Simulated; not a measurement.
# Photoemission of amorphous SiO, part 6 of 8

Aim: make a small model of amorphous SiO and see how disorder spreads its core levels and valence spectrum.

DFT, PBE, plane-wave PAW, scalar-relativistic; PAW set soft_1.

So far. Step 5 (Dynamics at 300 K): Beyond half the shortest lattice vector, 4.2 Å, g(r) counts periodic images.

### Step 7. Valence states

The base run gives the projected DOS, from which the spectra are built.

Contents of input.yaml:

```yaml
crystal:
  lattice:
    - [8.4942445963, 0.0, 0.0]
    - [0.0, 8.4942445963, 0.0]
    - [0.0, 0.0, 8.4942445963]
  atoms:
    - { symbol: Si, position: [0.8322231138, 0.6126695241, 0.7635908826] }
    - { symbol: Si, position: [-0.0956883886, 0.525255929, 0.4195149888] }
    - { symbol: Si, position: [0.5839277962, 0.4149876528, 1.1329249309] }
    - { symbol: Si, position: [0.4555385272, 1.2121766675, 0.6315562039] }
    - { symbol: Si, position: [0.3750773054, 0.6757722391, 1.1240061242] }
    - { symbol: Si, position: [0.3029394857, 0.6770659345, 0.6143277576] }
    - { symbol: Si, position: [0.5595957678, 0.8800531349, 0.5803658687] }
    - { symbol: Si, position: [0.4697826155, 0.6928086357, 0.3913014936] }
    - { symbol: Si, position: [-0.1051175899, -0.0059975666, 1.0193122581] }
    - { symbol: Si, position: [-0.1699107773, 0.9717692641, 0.6531744312] }
    - { symbol: Si, position: [0.2054071445, 0.1935340548, 1.0997097082] }
    - { symbol: Si, position: [0.610221323, 0.7113282752, -0.0514876946] }
    - { symbol: Si, position: [0.1597182917, 0.354700609, 0.7574107822] }
    - { symbol: Si, position: [0.6287091284, 0.4671055407, 0.4043799399] }
    - { symbol: Si, position: [0.004021829, 0.6630897122, 1.0883157004] }
    - { symbol: Si, position: [0.8781546061, 0.3215960021, 0.7233548955] }
    - { symbol: Si, position: [0.6772372571, 1.239074536, 0.9314123414] }
    - { symbol: Si, position: [-0.0430405189, 0.7576536855, 0.5519975408] }
    - { symbol: O, position: [-0.2790147628, 0.0766593321, 1.037309369] }
    - { symbol: O, position: [0.2450618715, 0.5292605456, 0.7247794333] }
    - { symbol: O, position: [0.8979420567, -0.1755281813, 0.1113236746] }
    - { symbol: O, position: [0.5504994628, 1.353433964, 0.5431255594] }
    - { symbol: O, position: [0.199147918, 0.3011273378, 0.9385284953] }
    - { symbol: O, position: [0.442744198, 0.7806664975, 0.7164305337] }
    - { symbol: O, position: [0.5305399521, 1.1921506726, 0.8096211656] }
    - { symbol: O, position: [0.919082045, 0.9687282984, 0.8301319832] }
    - { symbol: O, position: [1.0315217268, 0.1026293984, 0.0965586629] }
    - { symbol: O, position: [0.2655810561, 0.2397850602, 0.6413695361] }
    - { symbol: O, position: [0.8396918362, 0.1628106567, 0.6045193429] }
    - { symbol: O, position: [-0.3165939515, 0.5765661034, 1.072104266] }
    - { symbol: O, position: [0.1905328125, 0.7185298569, 0.088415136] }
    - { symbol: O, position: [0.4748828368, 1.0486727017, 0.5337425275] }
    - { symbol: O, position: [0.1495373073, 0.7885629118, 0.5813615211] }
    - { symbol: O, position: [-0.0356442913, 0.5930478413, 0.9126508607] }
    - { symbol: O, position: [-0.0253378193, 0.5366213363, 0.2301644018] }
    - { symbol: O, position: [0.3986379999, 0.4806542163, 0.1040020162] }
kpoints:
  mp_grid: { grid: [2, 2, 2] }
scf:
  occupations: { method: fermi_dirac, width: 0.03 }
  n_extra_bands: 30
hamiltonian:
  xc: pbe
  pseudopotentials: { kind: paw, paw: { folder: soft_1 } }
output:
  forces: true
  stress: true
  dos:
    projected:
      site_lists:
        Si: [0, 1, 2, 3, 4, 5, 6, 7, 8, 9, 10, 11, 12, 13, 14, 15, 16, 17]
        O: [18, 19, 20, 21, 22, 23, 24, 25, 26, 27, 28, 29, 30, 31, 32, 33, 34, 35]
    de: 0.05
    e_range: [-30, 12]
    method: { smearing: { sigma: 0.15, scheme: gaussian } }
  write_density: true
  write_potential: true
  elf: true
  volumetric_format: npy
```

On the command line:

```sh
$ dft run input.yaml --threads 8 --pin off --max-ram 23552MiB --backend cpu --events-out ev --progress --plain --runs-dir out
```

Numbers of over 12 decimals in the logs are rounded to 6 here.

The log of the run:

```text
[...]
Crystal: 36 atoms, lattice volume = 612.878 Å³
Basis set: ecut = 420 eV, 11981 PW (Γ), exchange–correlation on 120×120×120 points (8 copies of the dense FFT grid, shifted against one another)
Bands: 120, of which v1, the nominal top of the filled ones, is band 90 counted from 1 (89 counted from 0)
Symmetry: 1 space group operations
[...]
k-points: 8
[...]
SCF iter   1: F=—  HF=-21686.687444 eV  |F-HF|=—  |Δ(HF+E_count)|=         —  Δρ=7.17e-2  dr2=4.93e1  ethr=3.10e-3  ⟨swp⟩=8.1  Hψ=5323  notcnv=0  defer=84
[...]
SCF iter  13: F=-21673.626791 eV  HF=-21673.626791 eV  |F-HF|=3.28e-8  |Δ(HF+E_count)|=   1.52e-7  Δρ=3.62e-6  dr2=7.00e-8  ethr=5.56e-11  ⟨swp⟩=23.1  Hψ=9932  notcnv=0
SCF 1 converged in 13 iterations: F = -21673.626791 eV  dr2 = 7.00e-8
[...]
SCF converged after 13 iterations
Free energy (F): -21673.626791 eV
[...]
Internal energy: -21673.626119 eV  (E = F + TS)
E sigma→0 (E₀):  -21673.626455 eV
Entropy (-TS):   -0.000671 eV (-0.019 meV/atom)
Fermi energy:    4.564042 eV
[...]
--- Forces (eV/Å), atoms counted from 1 ---
  atom   1  Si    -0.03833457     0.00119058     0.02577643
  atom   2  Si     0.01195965    -0.00880266    -0.04057581
  atom   3  Si    -0.01163422    -0.00360918    -0.00711518
  atom   4  Si     0.00572542    -0.00298961     0.00557749
  atom   5  Si     0.00437469     0.00487707    -0.01260507
  atom   6  Si    -0.00565290    -0.01486529     0.00439858
  atom   7  Si    -0.00152796     0.00334380    -0.01184296
  atom   8  Si    -0.00328320    -0.01026749     0.02399231
  atom   9  Si    -0.01497123     0.02627547    -0.01256101
  atom  10  Si     0.01468534     0.01431046    -0.00871067
  atom  11  Si    -0.00804659     0.00990384    -0.00748305
  atom  12  Si     0.00280540    -0.02240354    -0.00521309
  atom  13  Si    -0.00687009     0.00930805    -0.00430585
  atom  14  Si    -0.01394116    -0.00586778    -0.00483706
  atom  15  Si    -0.00234901     0.00811605    -0.01842674
  atom  16  Si     0.00979557    -0.02741836     0.00216556
  atom  17  Si     0.00263761     0.00678742     0.01137937
  atom  18  Si     0.02041530     0.02397111    -0.01467917
  atom  19  O      0.01018809     0.00032399    -0.00297454
  atom  20  O      0.00918278     0.01516485     0.01349808
  atom  21  O     -0.01602096    -0.00484517     0.00660067
  atom  22  O      0.00243664    -0.01088584     0.00023843
  atom  23  O     -0.00708855    -0.00877560    -0.00027338
  atom  24  O     -0.00489569     0.01122806    -0.00475185
  atom  25  O     -0.01032606    -0.02784246    -0.00957949
  atom  26  O     -0.00906829     0.00826934     0.00496999
  atom  27  O      0.02931279    -0.01626929    -0.00162568
  atom  28  O      0.00391417     0.00397744     0.00164634
  atom  29  O     -0.02157210    -0.01013728     0.01045560
  atom  30  O      0.03879330     0.03238779    -0.01400798
  atom  31  O      0.00997477     0.00572544     0.00180145
  atom  32  O      0.00665646     0.00593982    -0.00082195
  atom  33  O     -0.00126211     0.00525141     0.00904273
  atom  34  O     -0.00204042    -0.00177673     0.01766259
  atom  35  O      0.00396311    -0.02001593     0.03348314
  atom  36  O     -0.00797011     0.00043411     0.00972501
  max |Σ_I F_I| component: 3.41e-5 eV/Å
--- Stress (GPa, compression-positive) ---
       -0.830289      -1.728787       0.503968
       -1.728792       0.818973       0.662279
        0.503969       0.662276      -1.276691
  P = ⅓ Tr σ = -0.4293 GPa (-4.293 kbar)
--- Band table (eV; the first three rows and the last of 8) ---
  k-point 0: bands = [... 86 lower, 3.0097, 3.1750, 3.4547, 4.1442, 4.8683, 5.6998, 6.0331, 6.3897, ... 26 higher]
  k-point 1: bands = [... 86 lower, 2.9135, 3.0791, 3.5745, 4.3284, 4.8654, 5.6556, 5.8431, 6.3980, ... 26 higher]
  k-point 2: bands = [... 86 lower, 2.8900, 3.0172, 3.4720, 4.2246, 4.7630, 5.5068, 5.9088, 6.4419, ... 26 higher]
  k-point 7: bands = [... 86 lower, 2.8995, 3.0581, 3.5909, 4.2054, 4.7408, 5.6712, 5.8381, 6.0170, ... 26 higher]
```

Run time: 9.5 s. Hardware: 8 threads of Arm Neoverse V2, shared host; peak memory 2.7 GiB.

This step gave:

```yaml
pressure: -0.4293 GPa
gap_on_the_k_mesh: 0.3296 eV
zero_of_energy: valence-band maximum
share_of_occupied_states_in_no_projected_shell: 0.0133 of the occupied states in the window
```

The DOS has structure finer than the step of the table below, so its rows give means over 1 eV, whole bins alone (the curve runs from -23.8 to 5.73 eV). Peaks (eV: height): total -20.3: 31.6, -5.5: 26.8, -3.7: 28.0, 5.2: 15.9; O 2p -7.7: 9.11, -3.7: 23.6; Si 3p -1.5: 8.62, 3.1: 8.84, 4.8: 7.94, 5.2: 8.24; Si 3s -21.3: 2.35, -11.3: 4.76, -10.2: 3.72, -9.4: 3.16; O 2s -21.3: 8.91, -20.3: 24.5.

Table of DOS by E, zero at the valence-band maximum; means over each step; values in states/eV/cell:

| E (eV) | total | O 2p | Si 3p | Si 3s | O 2s |
| --- | --- | --- | --- | --- | --- |
| -23 | 0 | 0 | 0 | 0 | 0 |
| -22 | 3.72 | 0.0689 | 0.303 | 0.897 | 2.40 |
| -21 | 14.1 | 0.199 | 1.98 | 1.81 | 10.0 |
| -20 | 18.1 | 0.143 | 3.08 | 0.600 | 14.2 |
| -19 | 8.5e-4 | 0 | 1.4e-4 | 1.1e-5 | 6.9e-4 |
| -18 | 0 | 0 | 0 | 0 | 0 |
| -17 | 0 | 0 | 0 | 0 | 0 |
| -16 | 0 | 0 | 0 | 0 | 0 |
| -15 | 0 | 0 | 0 | 0 | 0 |
| -14 | 0 | 0 | 0 | 0 | 0 |
| -13 | 0 | 0 | 0 | 0 | 0 |
| -12 | 0.221 | 0.114 | 0.0109 | 0.0892 | 0.00359 |
| -11 | 8.18 | 4.13 | 0.569 | 3.19 | 0.197 |
| -10 | 8.13 | 3.99 | 0.966 | 2.86 | 0.234 |
| -9 | 9.82 | 5.63 | 1.66 | 2.19 | 0.234 |
| -8 | 12.2 | 7.79 | 2.70 | 1.25 | 0.298 |
| -7 | 11.0 | 6.43 | 3.37 | 0.740 | 0.323 |
| -6 | 16.4 | 11.2 | 3.59 | 0.873 | 0.453 |
| -5 | 25.1 | 19.5 | 3.67 | 1.16 | 0.428 |
| -4 | 25.2 | 21.0 | 2.46 | 1.16 | 0.238 |
| -3 | 11.6 | 7.63 | 2.33 | 1.29 | 0.104 |
| -2 | 8.72 | 2.40 | 4.49 | 1.46 | 0.116 |
| -1 | 5.54 | 1.34 | 3.54 | 0.420 | 0.0498 |
| 0 | 3.43 | 0.444 | 2.38 | 0.424 | 0.0554 |
| 1 | 3.47 | 0.356 | 2.11 | 0.573 | 0.165 |
| 2 | 8.25 | 0.755 | 5.16 | 1.17 | 0.402 |
| 3 | 11.6 | 0.969 | 6.76 | 1.62 | 0.621 |
| 4 | 10.8 | 0.808 | 5.78 | 1.51 | 0.631 |
| 5 | 13.8 | 0.951 | 7.15 | 1.58 | 0.828 |

Sums over each group's atoms; a table of it gives point samples, which can step over narrow peaks. DOS of the group against E, zero at the valence-band maximum; values in states/eV:

| E (eV) | O: O 2p | Si: Si 3p | Si: Si 3s | O: O 2s |
| --- | --- | --- | --- | --- |
| -23 | 0 | 0 | 0 | 0 |
| -22 | 0.0613 | 0.235 | 0.795 | 2.02 |
| -21 | 0.165 | 1.34 | 1.51 | 7.02 |
| -20 | 0.166 | 3.89 | 0.497 | 18.2 |
| -19 | 0 | 0 | 0 | 0 |
| -18 | 0 | 0 | 0 | 0 |
| -17 | 0 | 0 | 0 | 0 |
| -16 | 0 | 0 | 0 | 0 |
| -15 | 0 | 0 | 0 | 0 |
| -14 | 0 | 0 | 0 | 0 |
| -13 | 0 | 0 | 0 | 0 |
| -12 | 0 | 0 | 1.1e-5 | 0 |
| -11 | 4.01 | 0.539 | 3.04 | 0.196 |
| -10 | 3.89 | 1.01 | 3.00 | 0.227 |
| -9 | 4.72 | 1.35 | 1.83 | 0.185 |
| -8 | 7.67 | 2.48 | 1.20 | 0.293 |
| -7 | 6.87 | 3.82 | 0.809 | 0.349 |
| -6 | 10.8 | 3.56 | 0.873 | 0.502 |
| -5 | 18.3 | 3.39 | 1.10 | 0.393 |
| -4 | 20.0 | 2.36 | 1.07 | 0.221 |
| -3 | 4.59 | 1.89 | 1.17 | 0.0862 |
| -2 | 1.97 | 3.80 | 1.52 | 0.119 |
| -1 | 1.05 | 3.28 | 0.268 | 0.0413 |
| 0 | 0.317 | 1.61 | 0.260 | 0.0322 |
| 1 | 0.202 | 1.15 | 0.343 | 0.136 |
| 2 | 0.803 | 5.65 | 0.957 | 0.310 |
| 3 | 0.947 | 6.85 | 1.60 | 0.571 |
| 4 | 0.786 | 5.85 | 1.43 | 0.621 |
| 5 | 0.997 | 7.38 | 1.59 | 0.864 |

Simulated valence spectra by photon energy, shown to 13 eV, since a deeper line would dwarf them at some energies; the 100 % can be that line's tail at the edge; this run's widths, added to any smearing of the DOS itself: Gaussian 0.1 eV, Lorentzian 0.1 eV. The intensity by binding energy, zero at the valence-band maximum; values in % of the maximum within 13 eV:

| binding energy (eV) | 21.2 eV | 60 eV | 150 eV | 1486.7 eV | 9251.7 eV |
| --- | --- | --- | --- | --- | --- |
| -1 | 0.242 | 0.269 | 0.319 | 0.570 | 0.383 |
| 0 | 2.11 | 2.91 | 4.46 | 11.6 | 7.99 |
| 1 | 6.05 | 7.55 | 10.4 | 20.5 | 11.4 |
| 2 | 11.2 | 13.5 | 18.2 | 48.8 | 40.7 |
| 3 | 24.3 | 25.4 | 27.7 | 44.8 | 34.2 |
| 4 | 90.4 | 90.6 | 91.0 | 81.9 | 39.2 |
| 5 | 83.0 | 84.0 | 86.2 | 86.9 | 43.6 |
| 6 | 50.3 | 52.2 | 56.1 | 70.2 | 39.0 |
| 7 | 32.3 | 34.3 | 38.3 | 54.9 | 32.4 |
| 8 | 35.9 | 37.5 | 40.7 | 59.7 | 40.9 |
| 9 | 22.3 | 23.7 | 26.7 | 57.0 | 50.9 |
| 10 | 18.5 | 20.6 | 24.7 | 76.5 | 77.9 |
| 11 | 17.0 | 19.9 | 23.5 | 73.3 | 76.2 |
| 12 | - | 0.802 | 0.949 | 2.72 | 2.68 |

Maxima picked by a test of local sharpness, so broad peaks and shoulders can be missing; peaks within 0.45 eV of a curve's cut are left out. Valence peaks, by row, the first 40 of 68 rows:

| photon energy (eV) | binding energy (eV) | height (% of the maximum within 13 eV) | main shell | its share (%) |
| --- | --- | --- | --- | --- |
| 21.2 | 10.55 | 18.86 | O 2p | 95.38 |
| 21.2 | 10.15 | 19.94 | O 2p | 95.11 |
| 21.2 | 9.347 | 28.56 | O 2p | 96.41 |
| 21.2 | 8.097 | 37.5 | O 2p | 97.4 |
| 21.2 | 7.647 | 39.47 | O 2p | 97.5 |
| 21.2 | 7.197 | 35.17 | O 2p | 96.82 |
| 21.2 | 5.347 | 88.87 | O 2p | 98.57 |
| 21.2 | 4.647 | 92.87 | O 2p | 98.82 |
| 21.2 | 3.647 | 100 | O 2p | 99.13 |
| 21.2 | 2.797 | 23.09 | O 2p | 95.66 |
| 21.2 | 1.497 | 16.51 | O 2p | 87.52 |
| 21.2 | 0.8971 | 6.287 | O 2p | 84.88 |
| 60 | 21.2 | 20.62 | O 2s | 82.84 |
| 60 | 20.25 | 49.72 | O 2s | 89.76 |
| 60 | 11.25 | 26.07 | O 2p | 86.18 |
| 60 | 10.55 | 21.12 | O 2p | 84.14 |
| 60 | 10.15 | 22.31 | O 2p | 83.55 |
| 60 | 9.347 | 30.83 | O 2p | 87.54 |
| 60 | 8.097 | 39.37 | O 2p | 90.85 |
| 60 | 7.647 | 41.14 | O 2p | 91.59 |
| 60 | 7.197 | 37.35 | O 2p | 89.29 |
| 60 | 5.397 | 90.54 | O 2p | 94.67 |
| 60 | 4.647 | 93.69 | O 2p | 95.91 |
| 60 | 3.647 | 100 | O 2p | 97.06 |
| 60 | 2.797 | 24.78 | O 2p | 87.3 |
| 60 | 1.497 | 20.2 | O 2p | 70.04 |
| 150 | 21.2 | 60.85 | O 2s | 88.7 |
| 150 | 20.25 | 151 | O 2s | 93.37 |
| 150 | 11.25 | 30.42 | O 2p | 70.72 |
| 150 | 10.55 | 25.35 | O 2p | 67.14 |
| 150 | 10.15 | 26.93 | O 2p | 66.28 |
| 150 | 9.347 | 35.35 | O 2p | 73.12 |
| 150 | 8.147 | 43.28 | O 2p | 78.88 |
| 150 | 7.647 | 44.46 | O 2p | 81.19 |
| 150 | 7.197 | 41.68 | O 2p | 76.63 |
| 150 | 5.397 | 93.99 | O 2p | 87.36 |
| 150 | 4.647 | 95.33 | O 2p | 90.28 |
| 150 | 3.647 | 100 | O 2p | 92.97 |
| 150 | 2.747 | 28.27 | O 2p | 72.26 |
| 150 | 1.497 | 27.32 | O 2p | 49.6 |

The intensity has structure finer than the step of the table below, so its rows give means over 1 eV, whole bins alone (the curve runs from -23.8 to 1.43 eV). Peaks (eV: height): Si K-beta -20.3: 68.6, -5.6: 80.7, -1.6: 99.6; Si K-beta, E along x -20.4: 67.3, -5.7: 78.5, -1.6: 101; Si K-beta, E along y -20.3: 71.5, -5.5: 85.0, -1.5: 86.8; Si K-beta, E along z -20.3: 68.6, -7.1: 77.8, -5.6: 79.8, -1.5: 111; Si L2,3 -21.3: 57.6, -11.3: 98.0, -9.4: 76.5, -1.8: 47.0.

Shapes are the site's partial DOS without matrix elements, which overweights lines from ligand s bands. Table of intensity by emission energy less the core level's binding energy, zero at the valence-band maximum; means over each step; 7 of 9 lines; values in % of the unpolarised maximum:

| emission energy less the core level's binding energy (eV) | Si K-beta | Si K-beta, E along x | Si K-beta, E along y | Si K-beta, E along z | Si L2,3 | O K | O K, E along x |
| --- | --- | --- | --- | --- | --- | --- | --- |
| -23 | 2.00 | 2.01 | 2.16 | 1.82 | 0.0899 | 0.0563 | 0.0567 |
| -22 | 10.2 | 10.4 | 11.5 | 8.83 | 24.2 | 0.401 | 0.412 |
| -21 | 38.9 | 41.3 | 41.0 | 34.5 | 47.9 | 0.964 | 0.981 |
| -20 | 49.2 | 45.6 | 52.3 | 49.5 | 16.6 | 0.721 | 0.641 |
| -19 | 6.40 | 5.79 | 6.91 | 6.51 | 0.0935 | 0.0992 | 0.0971 |
| -18 | 1.92 | 1.83 | 2.01 | 1.90 | 0.0359 | 0.0929 | 0.0922 |
| -17 | 1.15 | 1.13 | 1.18 | 1.15 | 0.0278 | 0.109 | 0.108 |
| -16 | 0.943 | 0.933 | 0.944 | 0.951 | 0.0283 | 0.135 | 0.134 |
| -15 | 0.936 | 0.932 | 0.918 | 0.959 | 0.0348 | 0.177 | 0.176 |
| -14 | 1.09 | 1.08 | 1.05 | 1.13 | 0.0515 | 0.253 | 0.251 |
| -13 | 1.50 | 1.49 | 1.43 | 1.59 | 0.101 | 0.428 | 0.424 |
| -12 | 3.46 | 3.37 | 3.27 | 3.75 | 5.56 | 2.54 | 2.55 |
| -11 | 12.5 | 11.9 | 11.6 | 14.1 | 82.6 | 18.5 | 18.0 |
| -10 | 22.1 | 20.0 | 20.6 | 25.8 | 77.4 | 20.3 | 19.1 |
| -9 | 35.1 | 32.0 | 35.1 | 38.2 | 57.9 | 27.3 | 25.6 |
| -8 | 54.2 | 58.1 | 49.6 | 54.8 | 33.7 | 36.9 | 42.8 |
| -7 | 66.4 | 72.1 | 55.8 | 71.3 | 20.0 | 32.9 | 34.4 |
| -6 | 71.5 | 74.7 | 70.6 | 69.4 | 23.4 | 55.2 | 52.9 |
| -5 | 71.8 | 69.4 | 74.8 | 71.2 | 31.0 | 91.6 | 82.0 |
| -4 | 53.6 | 56.0 | 54.1 | 50.7 | 31.2 | 96.3 | 102 |
| -3 | 53.7 | 60.8 | 49.3 | 50.8 | 34.6 | 40.0 | 41.2 |
| -2 | 83.6 | 91.7 | 71.4 | 87.6 | 39.0 | 13.4 | 14.2 |
| -1 | 69.0 | 66.9 | 63.5 | 76.7 | 12.1 | 7.12 | 7.42 |
| 0 | 28.6 | 31.8 | 29.7 | 24.3 | 5.74 | 1.82 | 1.79 |

Sums over each group's atoms; left-over states aren't shared out by site. Site centres, by row:

| group | element | shell | occupied states | centre of occupied part (eV) | centre up to the window's top (eV) |
| --- | --- | --- | --- | --- | --- |
| Si | Si | 3s | 20.22 | -9.528 | -6.199 |
| Si | Si | 3p | 36.06 | -7.088 | -2.326 |
| O | O | 2s | 29.34 | -19.29 | -17.24 |
| O | O | 2p | 91.74 | -5.782 | -5.377 |

Table of broadened DOS, unweighted empty DOS by E, zero at the valence-band maximum; read off at these points:

E (eV), broadened DOS, unweighted empty DOS (states/eV/cell) and a bar:
```
    -0.97        0.0 
    -0.77        0.0 
    -0.67        0.0 
    -0.47        0.0 
    -0.27        0.1 
    -0.17        0.2 
     0.03        0.9 ##
     0.23        2.5 #####
     0.33        3.1 ######
     0.43        3.2 #######
     0.53        2.9 ######
     0.63        2.3 #####
     0.83        1.7 ####
     1.03        3.0 ######
     1.13        4.1 #########
     1.33        5.9 ############
     1.53        6.1 #############
     1.63        5.8 ############
     1.83        6.3 #############
     2.03        8.5 ##################
     2.13        9.7 ####################
     2.33       11.3 ########################
     2.53       12.0 #########################
     2.63       11.9 #########################
     2.83       11.5 ########################
     3.03       11.6 ########################
     3.13       11.8 #########################
     3.33       11.5 ########################
     3.53       11.3 ########################
     3.63       11.4 ########################
     3.83       11.3 ########################
     3.93       11.0 #######################
     4.13       10.5 ######################
     4.33       10.5 ######################
     4.43       10.9 #######################
     4.63       12.3 ##########################
     4.83       13.7 #############################
     4.93       14.0 #############################
     5.13       14.3 ##############################
```

ELF in the ab plane at fractional z = 0.111, with atoms of Si and O within 0.2 Å of it. It is the smooth field of the valence electrons, not physical close to the nuclei.

Ten even steps from '_' (0.00) to '@' (0.99), each cell a mean:
```
::::::..______________________::==--::..::--::::
..____________________________________::++##**==
--______......____........__________..++########
++..__--++++--....--====--....______--####++++##
++..--**%%%%**--::++####++--::..____--##%%++++%%
==::**%%######++::==%%%%**==::..____..++##%%%%%%
::--####++**%%**::==**##**--..::::..__..==****++
::::##%%####%%++::====++==::::++**++--__..::::..
::..==######**--..::::--::..==##%%%%**::__..::::
--::::--==--::::==****--....**####%%%%--__..--==
++--..______..==##%%##**::::**%%####%%--__..==++
==--..______::**##++**##++::++%%%%##**::__..--==
--::________--##%%++++%%**::::++++==--____..::--
..__________..**%%%%##%%++::::::::::________..::
______________::++##**++----++++++--..__________
______..::::..__..::::::--**%%%%%%++::__________
____..--====++==..____..==%%@@@@##++..__________
::::::::==++##%%**::____--####**==::__________::
**++==::==##%%@@@@##..__..----::......______::++
%%%%##==--%%@@@@@@@@--________..--====::____==##
****%%**--**@@@@@@@@==______..==######++....++%%
++++##**==**@@@@@@@@==______--##%%%%%%**::::**%%
######++--++%%@@@@##::______==##%%%%##**--::++%%
####**--..::++**++::________--**####**==::..--++
```
Columns run along a (8.5 Å), rows up along b (8.5 Å). Atoms in or near the plane, at fractional coordinates: Si at (0.58, 0.41), Si at (0.38, 0.68), Si at (0.21, 0.19), Si at (0.00, 0.66), O at (0.90, 0.82), O at (0.03, 0.10), O at (0.19, 0.72), O at (0.40, 0.48).

(Continued in part 7 of 8.)

[Logs are printed without paths, hosts, clocks, repeated set-up lines and the standing remarks that a program may print on its own settings, such as how far it seeks lower states.]

[Hosts, paths, dates, database ids (printed as entryN), source tags and the programs' standing remarks are cut or masked in the printed files.]

[Maps of the electrostatic potential energy from the program leave out the sawtooth potential of an applied field or a dipole correction, so their vacuum need not be flat; work functions include it.]
